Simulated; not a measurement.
# Calculated records

```cif
data_mg5mnznpt
_symmetry_space_group_name_H-M 'Amm2'
_symmetry_Int_Tables_number 38
_cell_length_a 4.6738
_cell_length_b 5.7848
_cell_length_c 10.2379
_cell_angle_alpha 90.000
_cell_angle_beta 90.000
_cell_angle_gamma 90.000
_cell_volume 276.80
loop_
_atom_site_label
_atom_site_type_symbol
_atom_site_symmetry_multiplicity
_atom_site_Wyckoff_symbol
_atom_site_fract_x
_atom_site_fract_y
_atom_site_fract_z
_atom_site_occupancy
Pt1 Pt 2 b 0.50000 0.50000 0.16375 1
Zn1 Zn 2 a 0.00000 0.50000 0.32539 1
Mn1 Mn 2 b 0.50000 0.00000 0.16668 1
Mg1 Mg 4 e 0.50000 0.25473 0.41064 1
Mg2 Mg 2 a 0.00000 0.00000 0.32372 1
Mg3 Mg 4 d 0.00000 0.74429 0.08819 1
_calc_subject 'A hypothetical structure for Mg5MnZnPt'
_calc_method 'DFT, PBEsol, plane-wave PAW, files of the set soft_1, scalar-relativistic, ferromagnetic start, cell and ions relaxed at zero pressure; PAW set soft_1'
_calc_program 'unnamed code'
_calc_settings 'cutoff 420 eV, 6×5×5 k-mesh, Fermi-Dirac occupations, smearing width 0.05 eV, collinear spin, PAW set soft 1, starting moments 0 0 4 0 0 0 0 0 μB'
_calc_cost '1 run, 2.2 min in all on 4 threads of Arm Neoverse V2, shared host (the runs of this entry)'
_calc_notes 'The run is spin-polarised, with a total moment of 3.49 μB a cell (absolute 4.12). Spin-orbit coupling is left out, which can matter for elements this heavy.'
_calc_space_group_relaxed 'Amm2'
_calc_conventional_cell 'a = 4.674, b = 5.785, c = 10.238 Å; α = 90.0°, β = 90.0°, γ = 90.0°'
_calc_volume_per_atom '17.30 Å³ (guess 17.89)'
_calc_total_moment '3.49 μB in the cell of 8 atoms'
```

[Logs are printed without paths, hosts, clocks, repeated set-up lines and the standing remarks that a program may print on its own settings, such as how far it seeks lower states.]

[Hosts, paths, dates, database ids (printed as entryN), source tags and the programs' standing remarks are cut or masked in the printed files.]
